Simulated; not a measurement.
Records of electronic-structure calculations.

**Quasiparticle gap of CF (chair-type functionalised monolayer)**

The cell holds 4 atoms: 2 C and 2 F. Its edges and angles: a = 2.606 Å, b = 2.606 Å, c = 29.700 Å, α = 90.0°, β = 90.0°, γ = 120.0°. Vacuum lies along c.

```xyz
4
Lattice="2.6060 0.0000 0.0000 -1.3030 2.2569 0.0000 0.0000 0.0000 29.7000" Properties=species:S:1:pos:R:3
C     0.0000    1.5046   15.0962
C     1.3030    0.7523   14.6038
F     0.0000    1.5046   16.4689
F     1.3030    0.7523   13.2311
```

- method: G0W0 on HSE06, plane waves, PAW; PAW set soft_1 (and 1 further level or step)
- program: unnamed code
- settings of one run: cutoff 420 eV, 9×9×1 k-mesh, PAW set soft 1, empty bands 212, screening cutoff 66 eV, screening contour deformation, QP bands (v2, c2)
- cost: 2 runs, 94 s in all on 1 × NVIDIA H100 80GB HBM3 (shared by 6 runs) with 3 threads of AMD EPYC 7R13 (Zen 3), shared host (the runs of this entry)
- notes: In doubt: masses and optical values from hybrid runs of this build are listed as unsure (in some of the runs), which bears on the screening that GW takes from such a start. Values taken over the cell’s volume include its vacuum. The structure was relaxed with PBE. Limits: coarse mesh for a sheet. The differences hold parts that these runs do not separate: finite bands, cutoffs and mesh, points of the zone that were not corrected, the start of G0W0, spin-orbit coupling missing from it, static nuclei, no electron-hole attraction, a cell that is not a measured one, and what each experiment reads as the gap. How much each gives is not known from the steps shown.
- HSE06 gap over mesh and listed points: 4.946 eV, direct, at k = Γ
- G0W0@HSE06 gap over 6 of 12 irreducible mesh points: 7.389 eV, direct, at k = Γ
- GW settings: 9×9×1 mesh, 212 empty bands, screening to 66 eV, PAW set soft_1 files
- known limits: finite bands, screening cutoff and k mesh; no spin-orbit coupling in G0W0

Over 6 of 12 irreducible mesh points the G0W0 gap is 7.389 eV, direct, at k = Γ. The HSE06 gap of this run on the mesh is 4.945 eV. The two states that bound the G0W0 gap lie that far apart at the start, so the correction of the gap is 7.389 − 4.945 = +2.444 eV. The valence state moves by −9.562 − (−8.913) = −0.649 eV and the conduction state by −2.173 − (−3.967) = +1.794 eV, on the run's own scale; how far single levels stand from their limit in bands is not shown.

## From PBE to G0W0: CF (chair-type functionalised monolayer)

The cell holds 4 atoms: 2 C and 2 F. Cell: a = 2.606 Å, b = 2.606 Å, c = 29.700 Å, α = 90.0°, β = 90.0°, γ = 120.0°. Vacuum lies along c.

* method: DFT, PBE, plane waves, PAW; PAW set soft_1 (and 1 further level or step)
* program: unnamed code
* settings of one run: cutoff 420 eV, 9×9×1 k-mesh, smearing width 0.02 eV, PAW set soft 1
* cost: 2 runs, 37 s in all on 1 × NVIDIA H100 80GB HBM3 (shared by 6 runs) with 3 threads of AMD EPYC 7R13 (Zen 3), shared host (the runs of this entry)
* notes: The program’s warnings: xc potential rough in thin density. The structure was relaxed with PBE. From 86 bands and 33 eV to 851 bands and 165 eV the gap moves by 6.937 − 7.083 = −0.146 eV (rung by rung 7.083, 6.726, 6.809, 6.937 eV); bands and screening cutoff rise together, so their parts are not told apart. A line in one over the bands through the two highest rungs gives 6.937 + (6.937 − 6.809) × 468 / (851 − 468) = 7.093 eV, and through the pair below 6.809 + (6.809 − 6.726) × 223 / (468 − 223) = 6.885 eV. The two differ by 0.208 eV, not under the 0.030 eV asked, so the law does not hold well over these rungs and the limit is not known. The differences hold parts that these runs do not separate: finite bands, cutoffs and mesh, points of the zone that were not corrected, the start of G0W0, spin-orbit coupling missing from it, static nuclei, no electron-hole attraction, a cell that is not a measured one, and what each experiment reads as the gap. How much each gives is not known from the steps shown.
* PBE gap over mesh and path: 3.205 eV, direct, at k = Γ
* G0W0@PBE gap over 6 of 12 irreducible mesh points: 6.809 eV, direct, at k = Γ
* GW settings: 9×9×1 mesh, 457 empty bands, screening to 110 eV, PAW set soft_1 files
* known limits: finite bands, screening cutoff and k mesh; no spin-orbit coupling in G0W0; screening cutoff under 40 eV in some runs; crude mesh

Over 6 of 12 irreducible mesh points the G0W0 gap is 6.809 eV, direct, at k = Γ. The PBE gap of this run on the mesh is 3.205 eV. The two states that bound the G0W0 gap lie that far apart at the start, so the correction of the gap is 6.809 − 3.205 = +3.604 eV. The valence state moves by −9.316 − (−7.714) = −1.602 eV and the conduction state by −2.508 − (−4.510) = +2.002 eV, on the run's own scale; with 86 bands the edge states move by −1.414 and +2.463 eV, so the split between the edges depends on the bands and cutoff.

[Paths, hosts, dates, memory and timing lines, banners, echoed tables and standing remarks are left out of the program output.]

[Logs are printed without paths, hosts, clocks, repeated set-up lines and the standing remarks that a program may print on its own settings, such as how far it seeks lower states.]

[Runs of the session that timed out or met a known fault of the program may be left out.]

[Cells called generated may have been cut or substituted from an entry of the Crystallography Open Database or the Materials Project.]

[Hosts, paths, dates, database ids (printed as entryN), source tags and the programs' standing remarks are cut or masked in the printed files.]
